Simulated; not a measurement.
## SnBr2 (model cell, started as fluorite), mode at q = (0.25, -0.5, -0.25) of 36.3i cm⁻¹, pattern of space group no. 141: energy from the parent against largest atomic shift, fitted and tested on a withheld row

System: SnBr2 (model cell, started as fluorite), mode at q = (0.25, -0.5, -0.25) of 36.3i cm⁻¹, pattern of space group no. 141, 4 Sn and 8 Br in the cell. Cell as run: a = 7.329, b = 7.329, c = 8.976 Å, angles 65.9, 65.9, 90.0°, 12 atoms. From the study “SnBr2 (model cell, started as fluorite): following an unstable mode”.

Method: DFT PBE, scalar-relativistic, plane waves, PAW; PAW set soft_1. Settings shared by all rows: cutoff 420 eV. Each path keeps the symmetry of its pattern, so a lower phase may lie along a pattern not tried. The volume moved by more than a tenth on the k mesh of the start, so the energy gain is rough. Spin-orbit coupling is left out, which can matter for the heavy elements here. The starting cell was built on a prototype and not taken from a measurement, so the phase need not exist.

The table, with one value held back:

```tsv
largest atomic shift (Å)	energy from the parent (meV/atom)
0	0.00
0.04	-0.15
0.08	-0.60
0.14	-1.72
0.22	-3.58
0.32	?
0.45	-1.16
0.6	19.76
```

Q: Fit the rows given and predict the energy from the parent at largest atomic shift = 0.32 Å.

**Law.** Measured from the parent, where it is zero, the energy is expanded in even powers of the amplitude, as for a mode whose two signs are alike. In symbols, E = c2 u² + c4 u⁴ + c6 u⁶, with energy from the parent in meV/atom.

**Fit.** Least squares on 6 rows gives c2 = -97.2204, c4 = 489.465 and c6 = -185.943.

```tsv
largest atomic shift (Å)	computed	fit	computed − fit
0.04	-0.15	-0.154	0.004
0.08	-0.60	-0.602	0.002
0.14	-1.72	-1.719	-0.001
0.22	-3.58	-3.580	0.000
0.45	-1.16	-1.160	0.000
0.6	19.76	19.760	0.000
```

The quadratic term is negative, so the parent is unstable along this mode; the fit's minimum lies at u = 0.325 Å, 5.03 meV/atom down.

**Prediction.** At largest atomic shift = 0.32 Å the law predicts -5.023 meV/atom. The computed value is -5.01 meV/atom, 0.013 above the prediction (0.3 % of it). The row lies between fitted rows, so this is an interpolation. The miss is 6.2 times the rms residual of the fit, 0.002.

Wall times in the study that this comes from, which may hold more runs than are used here (PBE, SnBr2, cutoff 420 eV), all on 4 threads of Arm Neoverse V1, shared host:

| run | atoms | k-mesh | q-mesh | runs | wall time |
| --- | --- | --- | --- | --- | --- |
| SCF | 3 | 4×4×4 | – | 1 | 0.44 s |
| cell relaxation | 3 | 6×6×6 | – | 1 | 1.9 s |
| cell relaxation | 3 | 8×8×8 | – | 1 | 2.7 s |
| DFPT phonons and Raman tensors | 3 | 8×8×8 | – | 1 | 2.3 min |
| DFPT phonons | 3 | 8×8×8 | 4×4×4 | 1 | 3.4 min |
| SCF | 6 | 6×6×4 | – | 23 | 3.2 to 7 s each |
| cell relaxation | 6 | 6×6×4 | – | 3 | 40 s to 3.4 min each |
| cell relaxation | 6 | 6×4×4 | – | 2 | 35 to 43 s each |
| DFPT phonons and Raman tensors | 6 | 6×4×4 | – | 2 | 7.6 to 7.7 min each |
| cell relaxation | 6 | 4×4×4 | – | 1 | 13 s |
| DFPT phonons and Raman tensors | 6 | 4×4×4 | – | 1 | 10 min |
| SCF | 12 | 4×4×4 | – | 8 | 6 to 8.7 s each |

[Logs are printed without paths, hosts, clocks, repeated set-up lines and the standing remarks that a program may print on its own settings, such as how far it seeks lower states.]

[Hosts, paths, dates, database ids (printed as entryN), source tags and the programs' standing remarks are cut or masked in the printed files.]
